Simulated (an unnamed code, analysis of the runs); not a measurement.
# Scatterers in a linear C chain, part 3 of 4

Which defect blocks the current most, and in which spin?

unnamed code; DFT RPBE, plane waves, PAW; relaxation of a chain's period (the session's first sound run).

So far, transmission at the energy nearest the Fermi level, one spin: step 5 (transmission, 18 atoms, defect HH set into the chain) 0.0267.

## 6. Landauer integrals, 18 atoms

This step: Landauer integrals over the computed T(E), interpolated linearly between its energies (analysis of the runs above).

Conductance and thermopower are moments of T(E) over the thermal window; sliding the window along E stands for a gate that leaves T(E) rigid.

Numbers from this step:

| Quantity | Value |
| --- | --- |
| conductance at 300 K, interpolated from T(E) | 0.02673 G₀ |
| thermopower at 300 K | -2.505 μV/K |
| Lorenz number over L0 | 1.001 |

T(E) held rigid; rough near sharp steps of T(E). Table of conductance at 300 K by shift of the leads' level:

```tsv
shift of the leads' level (eV)	conductance at 300 K (G₀)
-1.6	0.0233
-1.4	0.0223
-1.2	0.0218
-1.0	0.0218
-0.8	0.0221
-0.6	0.0228
-0.4	0.0238
-0.2	0.0251
0.0	0.0267
0.2	0.0288
0.4	0.0314
0.6	0.0347
0.8	0.0390
1.0	0.0446
1.2	0.0519
1.4	0.0613
1.6	0.0734
```

T(E) held rigid; rough near sharp steps of T(E). Thermopower at 300 K against shift of the leads' level:

shift of the leads' level (eV), thermopower at 300 K (μV/K) and a bar from the least value:
```
    -1.65       2.11 ##############################
    -1.55       1.79 #############################
    -1.40       1.22 ###########################
    -1.30       0.82 ##########################
    -1.20       0.43 ########################
    -1.10       0.06 #######################
    -0.95      -0.44 #####################
    -0.85      -0.74 ####################
    -0.75      -1.01 ####################
    -0.65      -1.24 ###################
    -0.50      -1.56 ##################
    -0.40      -1.75 #################
    -0.30      -1.94 ################
    -0.15      -2.21 ################
    -0.05      -2.41 ###############
     0.05      -2.61 ##############
     0.15      -2.82 ##############
     0.30      -3.17 ############
     0.40      -3.43 ###########
     0.50      -3.70 ###########
     0.65      -4.14 #########
     0.75      -4.44 ########
     0.85      -4.75 #######
     0.95      -5.07 ######
     1.10      -5.53 ####
     1.20      -5.83 ###
     1.30      -6.11 ##
     1.40      -6.37 ##
     1.55      -6.69 #
     1.65      -6.85
```

The two levels move by half the bias each and T(E) is held rigid. Current from the zero-bias T(E) against bias:

```tsv
bias (V)	current from the zero-bias T(E) (μA)
0.000	0
0.100	0.207
0.200	0.414
0.300	0.622
0.400	0.831
0.500	1.04
0.600	1.25
0.700	1.46
0.800	1.67
0.900	1.89
1.000	2.11
1.100	2.32
1.200	2.55
1.300	2.77
1.400	3.00
1.500	3.23
1.600	3.46
1.700	3.70
1.800	3.95
1.900	4.20
2.000	4.45
```

By hand, Mott's formula: S = −(π²k²T/3e) d ln T/dE, and π²k²T/3e = 7.33 μV/K × eV at 300 K. The computed T is 0.0261 at -0.075 eV and 0.0273 at +0.065 eV, so d ln T/dE ≈ 0.340 per eV and S ≈ -2.49 μV/K, against -2.50 from the integrals.

The thermopower is -2.50 μV/K. The Lorenz ratio is 1.00, where the Wiedemann-Franz law gives 1. Moving the level by up to 0.1 eV either way gives -2.7 to -2.3 μV/K.

## 7. The open system, 16 atoms, defect one atom moved sideways, not relaxed

This step: DFT RPBE, plane waves, PAW; transmission of a junction in a chain (unnamed code).

System of this step: linear C chain, one atom moved sideways, not relaxed. The cell holds 16 atoms: 16 C. Its edges and angles: a = 7.500 Å, b = 7.500 Å, c = 20.588 Å, α = 90.0°, β = 90.0°, γ = 90.0°. Regions: held atoms, 8 atoms (8 C); free atoms, 8 atoms (8 C). Vacuum lies along a and b. The structure's axis is c.

The transmission is computed for this geometry in the same way.

input.yaml

```yaml
crystal:
  lattice:
    - [7.5, 0.0, 0.0]
    - [0.0, 7.5, 0.0]
    - [0.0, 0.0, 20.5876434934]
  atoms:
    - { symbol: C, position: [0.5, 0.5, 0.0] }
    - { symbol: C, position: [0.5, 0.5, 0.0625] }
    - { symbol: C, position: [0.5, 0.5, 0.125] }
    - { symbol: C, position: [0.5, 0.5, 0.1875] }
    - { symbol: C, position: [0.5, 0.5, 0.25] }
    - { symbol: C, position: [0.5, 0.5, 0.3125] }
    - { symbol: C, position: [0.5, 0.5, 0.375] }
    - { symbol: C, position: [0.5, 0.5, 0.4375] }
    - { symbol: C, position: [0.553333333, 0.5, 0.5] }
    - { symbol: C, position: [0.5, 0.5, 0.5625] }
    - { symbol: C, position: [0.5, 0.5, 0.625] }
    - { symbol: C, position: [0.5, 0.5, 0.6875] }
    - { symbol: C, position: [0.5, 0.5, 0.75] }
    - { symbol: C, position: [0.5, 0.5, 0.8125] }
    - { symbol: C, position: [0.5, 0.5, 0.875] }
    - { symbol: C, position: [0.5, 0.5, 0.9375] }
kpoints:
  mp_grid: { grid: [1, 1, 6] }
scf:
  occupations: { method: fermi_dirac, width: 0.05 }
hamiltonian:
  xc: rpbe
output:
  transmission:
    e_range: [-2, 2]
    de: 0.035
    kmesh: [1, 1]
    reduced_basis: true
    leads: [[15, 0]]
  dos: { projected: true, e_range: [-4, 3] }
  write_potential: true
  write_density: true
  volumetric_format: npy
```

Run with:

```bash
> dft run input.yaml --threads 4 --pin off --max-ram 8192MiB --backend cpu --events-out ev --progress --plain --runs-dir out
```

Numbers of over 12 decimals in the logs are rounded to 6 here.

The log of the run:

```text
[...]
Crystal: 16 atoms, lattice volume = 1158.055 Å³
Basis set: ecut = 420 eV, 22709 PW (Γ)
Bands: 48, of which v1, the nominal top of the filled ones, is band 32 counted from 1 (31 counted from 0)
Symmetry: 4 space group operations
[...]
k-points: 4 of 6
[...]
SCF iter   1: F=—  HF=-4021.309901 eV  |F-HF|=—  |Δ(HF+E_count)|=         —  Δρ=2.71e-3  dr2=4.25e-2  ethr=1.77e-3  ⟨swp⟩=13.0  Hψ=1377  notcnv=0  defer=18
[...]
SCF iter   7: F=-4021.297979 eV  HF=-4021.297979 eV  |F-HF|=3.15e-9  |Δ(HF+E_count)|=   1.08e-7  Δρ=6.41e-7  dr2=1.21e-8  ethr=1.56e-10  ⟨swp⟩=24.2  Hψ=1167  notcnv=0
SCF 1 converged in 7 iterations: F = -4021.297979 eV  dr2 = 1.21e-8
[...]
transmission: 26 of 156 steps passed
transmission: 52 of 156 steps passed
[...]
transmission: 156 of 156 steps passed
[...]
SCF converged after 7 iterations
Free energy (F): -4021.297979 eV
[...]
Internal energy: -4021.258077 eV  (E = F + TS)
E sigma→0 (E₀):  -4021.278028 eV
Entropy (-TS):   -0.039902 eV (-2.494 meV/atom)
Fermi energy:    -3.768837 eV
[...]
--- Band table (eV) ---
  k-point 0: bands = [... 28 lower, -6.0048, -5.9713, -3.8550, -3.7697, -3.7392, -3.7244, -1.2653, -0.9662, ... 12 higher]
  k-point 1: bands = [... 28 lower, -5.6900, -5.6617, -4.2192, -4.1506, -3.3924, -3.2975, -1.6055, -1.4160, ... 12 higher]
  k-point 2: bands = [... 28 lower, -5.3461, -5.3096, -4.6081, -4.5531, -2.9656, -2.8483, -2.0542, -1.9057, ... 12 higher]
  k-point 3: bands = [... 28 lower, -5.0147, -4.9548, -4.9543, -4.9253, -2.6004, -2.4283, -2.4051, -2.3628, ... 12 higher]
--- Transmission ---
  basis      : 497 plane waves across, 26 finite elements along
  points     : 1, standing for a mesh of 1 x 1
[...]
filled         : 0.1 meV under the level at which it is neutral
    channels       : 2.000000e0 a spin
[...]
junction   : crystal 0 to crystal 0, 0.11 to 19.41 Å
    transmission   : 1.987515e0 a spin
[...]
conductance    : 2.7376e14 S/m² at 300 K (2.7376e14 on every other energy)
[...]
resistance     : 2.2920e-5 Ω µm² beyond half of each lead's own
```

The job ended after 21 s (4 threads of Arm Neoverse V1, shared host; peak memory 1.2 GiB).

Numbers from this step:

| Quantity | Value |
| --- | --- |
| energy at zero smearing | -4021.2780 eV |
| transmission at the energy nearest the Fermi level, one spin | 1.988 |
| step of the lead's Hamiltonian | 4.1 meV |
| conductance of the junction | 1.987 G₀ |

The transmission, one spin by energy, zero at the Fermi level:

```tsv
energy (eV)	transmission, one spin
-2.00	1.99
-1.90	1.99
-1.79	1.99
-1.69	1.99
-1.58	1.99
-1.48	1.99
-1.37	1.99
-1.23	1.99
-1.12	1.99
-1.02	1.99
-0.92	1.99
-0.81	1.99
-0.70	1.99
-0.60	1.99
-0.49	1.99
-0.39	1.99
-0.28	1.99
-0.18	1.99
-0.07	1.99
-0.01	1.99
0.07	1.99
0.17	1.99
0.28	1.98
0.38	1.98
0.48	1.98
0.59	1.98
0.69	1.98
0.80	1.97
0.91	1.97
1.01	1.97
1.11	1.96
1.22	1.96
1.36	1.96
1.47	1.95
1.57	1.95
1.68	1.94
1.78	1.94
1.89	1.93
1.99	1.93
```

The open channels of the lead, one spin stays at 2 for energy from -2 to 1.99 eV.

Projected DOS an atom over height of the atomic layer and energy from the Fermi level. Layers: C C C C C C C C C C C C C C C C (hydrogen named only where alone); broadened by a Gaussian of 0.15 eV, since few k-points sample the long cell.

Ten even steps from '0' (0.132 states/eV) to '9' (0.496 states/eV), each cell a mean:
```
0000000111000000
0101010131010101
0202111141111202
1111111131111111
1111111232111111
0101010222010101
1111111121111111
2121212242212121
2121212232212121
2122222232222221
2121221232122121
2222222242222222
2222222252222222
3223232353232322
2222322343223222
2333333353333333
3443433464334344
3443443474344344
4434434565434434
6436535666535634
8536744797447635
5455445676544554
```
Columns: height of the atomic layer (Å) from 0 to 19.3; rows upwards: energy from the Fermi level (eV) from -3.98 to 1.47.

The conductance is 1.99 G₀, with 2 channels a spin open in the lead. The lead's Hamiltonian steps by 4.1 meV, which the program lets pass, though it counts in the error estimate.

## 8. Landauer integrals, 16 atoms

This step: Landauer integrals over the computed T(E), interpolated linearly between its energies (analysis of the runs above).

This step gave:

```yaml
conductance_at_300_k_interpolated_from_t_e: 1.987 G₀
thermopower_at_300_k: 0.03337 μV/K
lorenz_number_over_l0: 0.9994
```

T(E) held rigid; rough near sharp steps of T(E). The conductance at 300 K by shift of the leads' level:

shift of the leads' level (eV), conductance at 300 K (G₀) and a bar from the least value:
```
    -1.65       1.99 ##############################
    -1.55       1.99 ##############################
    -1.40       1.99 ##############################
    -1.30       1.99 ##############################
    -1.20       1.99 ##############################
    -1.10       1.99 ##############################
    -0.95       1.99 ##############################
    -0.85       1.99 ##############################
    -0.75       1.99 ##############################
    -0.65       1.99 #############################
    -0.50       1.99 #############################
    -0.40       1.99 #############################
    -0.30       1.99 #############################
    -0.15       1.99 ############################
    -0.05       1.99 ############################
     0.05       1.99 ###########################
     0.15       1.99 ###########################
     0.30       1.98 #########################
     0.40       1.98 ########################
     0.50       1.98 #######################
     0.65       1.98 #####################
     0.75       1.97 ####################
     0.85       1.97 ##################
     0.95       1.97 ################
     1.10       1.96 #############
     1.20       1.96 ###########
     1.30       1.96 #########
     1.40       1.95 ######
     1.55       1.95 ###
     1.65       1.94
```

T(E) held rigid; rough near sharp steps of T(E). The thermopower at 300 K by shift of the leads' level:

```tsv
shift of the leads' level (eV)	thermopower at 300 K (μV/K)
-1.65	0.00221
-1.55	0.00303
-1.45	0.00315
-1.40	0.00314
-1.30	0.00297
-1.20	0.00264
-1.10	0.00239
-1.05	0.00238
-0.95	0.00280
-0.85	0.00339
-0.75	0.00473
-0.65	0.00649
-0.60	0.00753
-0.50	0.0103
-0.40	0.0136
-0.30	0.0174
-0.20	0.0219
-0.15	0.0245
-0.05	0.0303
0.05	0.0366
0.15	0.0438
0.20	0.0477
0.30	0.0557
0.40	0.0642
0.50	0.0732
0.60	0.0822
0.65	0.0867
0.75	0.0956
0.85	0.104
0.95	0.113
1.05	0.121
1.10	0.125
1.20	0.132
1.30	0.138
1.40	0.145
1.45	0.148
1.55	0.155
1.65	0.161
```

The two levels move by half the bias each and T(E) is held rigid. Current from the zero-bias T(E) against bias:

```tsv
bias (V)	current from the zero-bias T(E) (μA)
0.000	0
0.100	15.4
0.200	30.8
0.300	46.2
0.400	61.6
0.500	77.0
0.600	92.4
0.700	108
0.800	123
0.900	139
1.000	154
1.100	169
1.200	185
1.300	200
1.400	215
1.500	231
1.600	246
1.700	262
1.800	277
1.900	292
2.000	308
```

The thermopower is 0.0334 μV/K. The Lorenz ratio is 1.00, where the Wiedemann-Franz law gives 1. Moving the level by up to 0.1 eV either way gives 0.027 to 0.040 μV/K.

## 9. Relaxing the junction, 17 atoms, defect H placed at the side, bridge site

This step: DFT RPBE, plane waves, PAW; relaxation of a junction in a chain, ends held (unnamed code).

System of this step: linear C chain, H placed at the side, bridge site. The cell holds 17 atoms: 16 C and 1 H. Its edges and angles: a = 7.500 Å, b = 7.500 Å, c = 20.588 Å, α = 90.0°, β = 90.0°, γ = 90.0°. Regions: held atoms, 7 atoms (7 C); free atoms, 10 atoms (9 C and 1 H). Vacuum lies along a and b. The structure's axis is c.

10 atoms at the defect are free to relax, while 7 stay where the perfect chain has them, so that the ends still repeat as a lead.

input.yaml: that of step 7 with these lines changed.

```diff
@@ -14,3 +14,3 @@
     - { symbol: C, position: [0.5, 0.5, 0.4375] }
-    - { symbol: C, position: [0.553333333, 0.5, 0.5] }
+    - { symbol: C, position: [0.5, 0.5, 0.5] }
     - { symbol: C, position: [0.5, 0.5, 0.5625] }
@@ -22,4 +22,5 @@
     - { symbol: C, position: [0.5, 0.5, 0.9375] }
+    - { symbol: H, position: [0.5, 0.603279556, 0.534331273] }
 kpoints:
-  mp_grid: { grid: [1, 1, 6] }
+  mp_grid: { grid: [1, 1, 3] }
 scf:
@@ -28,12 +29,5 @@
   xc: rpbe
-output:
-  transmission:
-    e_range: [-2, 2]
-    de: 0.035
-    kmesh: [1, 1]
-    reduced_basis: true
-    leads: [[15, 0]]
-  dos: { projected: true, e_range: [-4, 3] }
-  write_potential: true
-  write_density: true
-  volumetric_format: npy
+relax:
+  constraints: [{ sites: [0, 1, 2, 3, 13, 14, 15] }]
+  f_tol: 0.03
+  max_steps: 40
```

The log of the run:

```text
[...]
Crystal: 17 atoms, lattice volume = 1158.055 Å³
Basis set: ecut = 420 eV, 22709 PW (Γ), exchange–correlation on 108×108×288 points (8 copies of the dense FFT grid, shifted against one another)
Bands: 50, of which v1, the nominal top of the filled ones, is band 33 counted from 1 (32 counted from 0)
Symmetry: 2 space group operations
[...]
k-points: 2 of 3 (time reversal used)
[...]
SCF iter   1: F=—  HF=-4034.689659 eV  |F-HF|=—  |Δ(HF+E_count)|=         —  Δρ=6.42e-3  dr2=1.62e0  ethr=1.77e-3  ⟨swp⟩=12.5  Hψ=675  notcnv=0  defer=9
[...]
SCF iter   7: F=-4034.419370 eV  HF=-4034.419370 eV  |F-HF|=6.06e-7  |Δ(HF+E_count)|=   1.54e-5  Δρ=1.35e-5  dr2=3.46e-6  ethr=3.46e-8  ⟨swp⟩=4.0  Hψ=294  notcnv=0
SCF 1 converged in 7 iterations: F = -4034.419370 eV  dr2 = 3.46e-6
[...]
relax step   1: F+E_penalty+E_count = -4034.41937015 eV  Δ(F+E_penalty+E_count) = +0.000e0 eV  max|allowed force component| = 1.269e1 eV/Å  Δτ_max = 0.0000 Å  (7 SCF iters, dr2 threshold 2.25e-5 eV, accepted)
[...]
SCF iter   1: F=—  HF=-4035.720360 eV  |F-HF|=—  |Δ(HF+E_count)|=         —  Δρ=5.02e-3  dr2=2.98e-1  ethr=4.17e-4  ⟨swp⟩=1.0  Hψ=443  notcnv=0  defer=15
eigensolver tolerance schedule calibrated: the retry pair's looser diagonalisation under-reported the residual by θ = 0.09 (0.10/decade); ethr = c·dr2/N_el runs at the constant in force after the calibration composes with the one it found (an armed cap, an earlier calibration), c = 9.1e-2
[...]
SCF iter   2: F=—  HF=-4035.671604 eV  |F-HF|=—  |Δ(HF+E_count)|=   4.88e-2  Δρ=1.82e-3  dr2=2.71e-2  ethr=4.17e-4  ⟨swp⟩=3.0  Hψ=165  notcnv=0  defer=15
[...]
SCF iter   5: F=-4035.668872 eV  HF=-4035.668917 eV  |F-HF|=4.49e-5  |Δ(HF+E_count)|=   5.98e-5  Δρ=5.58e-5  dr2=7.70e-5  ethr=1.40e-7  ⟨swp⟩=3.0  Hψ=387  notcnv=0
SCF 2 converged in 5 iterations: F = -4035.668872 eV  dr2 = 7.70e-5
[...]
relax step   2: F+E_penalty+E_count = -4035.66887218 eV  Δ(F+E_penalty+E_count) = -1.250e0 eV  max|allowed force component| = 6.176e0 eV/Å  Δτ_max = 0.1494 Å  (5 SCF iters, dr2 threshold 1.00e-4 eV, accepted)
[...]
SCF iter   5: F=-4036.239708 eV  HF=-4036.239734 eV  |F-HF|=2.63e-5  |Δ(HF+E_count)|=   4.45e-5  Δρ=4.22e-5  dr2=5.35e-5  ethr=1.54e-7  ⟨swp⟩=3.0  Hψ=352  notcnv=0
SCF 3 converged in 5 iterations: F = -4036.239708 eV  dr2 = 5.35e-5
[...]
relax step   3: F+E_penalty+E_count = -4036.23970796 eV  Δ(F+E_penalty+E_count) = -5.708e-1 eV  max|allowed force component| = 2.021e0 eV/Å  Δτ_max = 0.2000 Å  (5 SCF iters, dr2 threshold 1.00e-4 eV, accepted)
[... from here on, the SCF cycles and remarks between the steps are left out ...]
relax step   4: F+E_penalty+E_count = -4036.40219108 eV  Δ(F+E_penalty+E_count) = -1.625e-1 eV  max|allowed force component| = 1.813e0 eV/Å  Δτ_max = 0.0955 Å  (5 SCF iters, dr2 threshold 1.00e-4 eV, accepted)
relax step   5: F+E_penalty+E_count = -4036.69479539 eV  Δ(F+E_penalty+E_count) = -2.926e-1 eV  max|allowed force component| = 3.243e0 eV/Å  Δτ_max = 0.1952 Å  (5 SCF iters, dr2 threshold 1.00e-4 eV, accepted)
relax step   6: F+E_penalty+E_count = -4037.21632943 eV  Δ(F+E_penalty+E_count) = -5.215e-1 eV  max|allowed force component| = 2.396e0 eV/Å  Δτ_max = 0.2000 Å  (7 SCF iters, dr2 threshold 1.00e-4 eV, accepted)
relax step   7: F+E_penalty+E_count = -4037.39133747 eV  Δ(F+E_penalty+E_count) = -1.750e-1 eV  max|allowed force component| = 1.498e0 eV/Å  Δτ_max = 0.2000 Å  (7 SCF iters, dr2 threshold 1.00e-4 eV, accepted)
relax step   8: F+E_penalty+E_count = -4037.45685806 eV  Δ(F+E_penalty+E_count) = -6.552e-2 eV  max|allowed force component| = 9.918e-1 eV/Å  Δτ_max = 0.1946 Å  (7 SCF iters, dr2 threshold 1.00e-4 eV, accepted)
relax step   9: F+E_penalty+E_count = -4037.50456177 eV  Δ(F+E_penalty+E_count) = -4.770e-2 eV  max|allowed force component| = 4.648e-1 eV/Å  Δτ_max = 0.2000 Å  (7 SCF iters, dr2 threshold 1.00e-4 eV, accepted)
relax step  10: F+E_penalty+E_count = -4037.51504772 eV  Δ(F+E_penalty+E_count) = -1.049e-2 eV  max|allowed force component| = 1.641e-1 eV/Å  Δτ_max = 0.1430 Å  (8 SCF iters, dr2 threshold 4.74e-5 eV, accepted)
relax step  11: F+E_penalty+E_count = -4037.51573482 eV  Δ(F+E_penalty+E_count) = -6.871e-4 eV  max|allowed force component| = 9.167e-2 eV/Å  Δτ_max = 0.0385 Å  (6 SCF iters, dr2 threshold 3.36e-6 eV, accepted)
relax step  12: F+E_penalty+E_count = -4037.51592847 eV  Δ(F+E_penalty+E_count) = -1.937e-4 eV  max|allowed force component| = 1.759e-2 eV/Å  Δτ_max = 0.0049 Å  (6 SCF iters, dr2 threshold 1.05e-6 eV, accepted)
[...]
SCF iter   3: F=-4037.515929 eV  HF=-4037.515929 eV  |F-HF|=5.39e-8  |Δ(HF+E_count)|=   1.07e-8  Δρ=1.56e-6  dr2=7.81e-8  ethr=1.54e-10  ⟨swp⟩=4.0  Hψ=289  notcnv=0
SCF 13 converged in 3 iterations: F = -4037.515929 eV  dr2 = 7.81e-8
relax step  13: F+E_penalty+E_count = -4037.51592865 eV  Δ(F+E_penalty+E_count) = -1.780e-7 eV  max|allowed force component| = 1.755e-2 eV/Å  Δτ_max = 0.0000 Å  (3 SCF iters, accepted)
SCF converged after 3 iterations
Free energy (F): -4037.515929 eV
[...]
Internal energy: -4037.415648 eV  (E = F + TS)
E sigma→0 (E₀):  -4037.465788 eV
Entropy (-TS):   -0.100281 eV (-5.899 meV/atom)
Fermi energy:    -3.625778 eV
[...]
--- Forces (eV/Å), atoms counted from 1 ---
  atom   1  C      0.00000000     0.00371257    -0.08009608
  atom   2  C      0.00000000    -0.00129023     0.40907199
  atom   3  C      0.00000000    -0.01098219    -0.77722566
  atom   4  C      0.00000000     0.00477547     1.16393436
  atom   5  C      0.00000000     0.00227986    -0.00909132
  atom   6  C      0.00000000    -0.00347787    -0.01287759
  atom   7  C      0.00000000     0.00381900     0.01290262
  atom   8  C      0.00000000     0.00109037     0.01071165
  atom   9  C      0.00000000    -0.00387697    -0.00756734
  atom  10  C      0.00000000     0.00395094     0.00282572
  atom  11  C      0.00000000     0.01182624    -0.00837449
  atom  12  C      0.00000000    -0.01755158     0.01287050
  atom  13  C      0.00000000     0.01620966    -0.00964324
  atom  14  C      0.00000000     0.06787470    -1.12526104
  atom  15  C      0.00000000    -0.06024664     0.67762026
  atom  16  C      0.00000000    -0.01183643    -0.25825986
  atom  17  H      0.00000000    -0.00633015    -0.00150105
  max |Σ_I F_I| component: 5.33e-5 eV/Å
--- Relaxed structure (13 steps of the walk, 13 accepted, 0 SCFs on fresh bases) ---
  F+E_penalty+E_count = -4037.51592865 eV   max|allowed force component| = 1.755e-2 eV/Å
  atoms:
    - { symbol: C, position: [0.5, 0.5, 0.0] }
    - { symbol: C, position: [0.5, 0.5, 0.062500] }
    - { symbol: C, position: [0.5, 0.5, 0.125000] }
    - { symbol: C, position: [0.5, 0.5, 0.187500] }
    - { symbol: C, position: [0.5, 0.501050, 0.249931] }
    - { symbol: C, position: [0.5, 0.504798, 0.313668] }
    - { symbol: C, position: [0.5, 0.511331, 0.375586] }
    - { symbol: C, position: [0.5, 0.527625, 0.439681] }
    - { symbol: C, position: [0.5, 0.545015, 0.500790] }
    - { symbol: C, position: [0.5, 0.612991, 0.563409] }
    - { symbol: C, position: [0.5, 0.542487, 0.625120] }
    - { symbol: C, position: [0.5, 0.523692, 0.686528] }
    - { symbol: C, position: [0.5, 0.506138, 0.750125] }
    - { symbol: C, position: [0.5, 0.5, 0.812500] }
    - { symbol: C, position: [0.5, 0.5, 0.875000] }
    - { symbol: C, position: [0.5, 0.5, 0.937500] }
    - { symbol: H, position: [0.5, 0.760404, 0.563790] }
```

It took 36 s on 4 threads; peak memory 0.97 GiB; 2.3 min of CPU time.

The steps of the relaxation:

```tsv
step	energy less that of the first step (eV)	largest force component (eV/Å)
1	0.0000	12.6859
2	-1.2495	6.1757
3	-1.8203	2.0214
4	-1.9828	1.8134
5	-2.2754	3.2426
6	-2.7970	2.3961
7	-2.9720	1.4975
8	-3.0375	0.9918
9	-3.0852	0.4648
10	-3.0957	0.1641
11	-3.0964	0.0917
12	-3.0966	0.0176
13	-3.0966	0.0176
```

The run keeps the 2 symmetry operations that it works with, so distortions that break them were not tested.

The atoms that moved most (Å):

```tsv
atom	dx	dy	dz	length
H17	0.000	1.178	0.606	1.325
C10	0.000	0.847	0.019	0.848
C9	0.000	0.338	0.016	0.338
C11	0.000	0.319	0.002	0.319
C8	0.000	0.207	0.045	0.212
C12	0.000	0.178	-0.020	0.179
C7	0.000	0.085	0.012	0.086
C13	0.000	0.046	0.003	0.046
```

Numbers from this step:

```
energy at zero smearing : -4037.4658 eV
```

The largest force component on a free atom ends at 0.018 eV/Å, under the limit of 0.03. H ends nearest to C at 1.11 Å. 1 atom of the wire itself, hydrogen apart, moved by over 0.45 Å, up to 0.85 Å.

(Part 3 of 4 ends here.)

[Logs are printed without paths, hosts, clocks, repeated set-up lines and the standing remarks that a program may print on its own settings, such as how far it seeks lower states.]

[Hosts, paths, dates, database ids (printed as entryN), source tags and the programs' standing remarks are cut or masked in the printed files.]
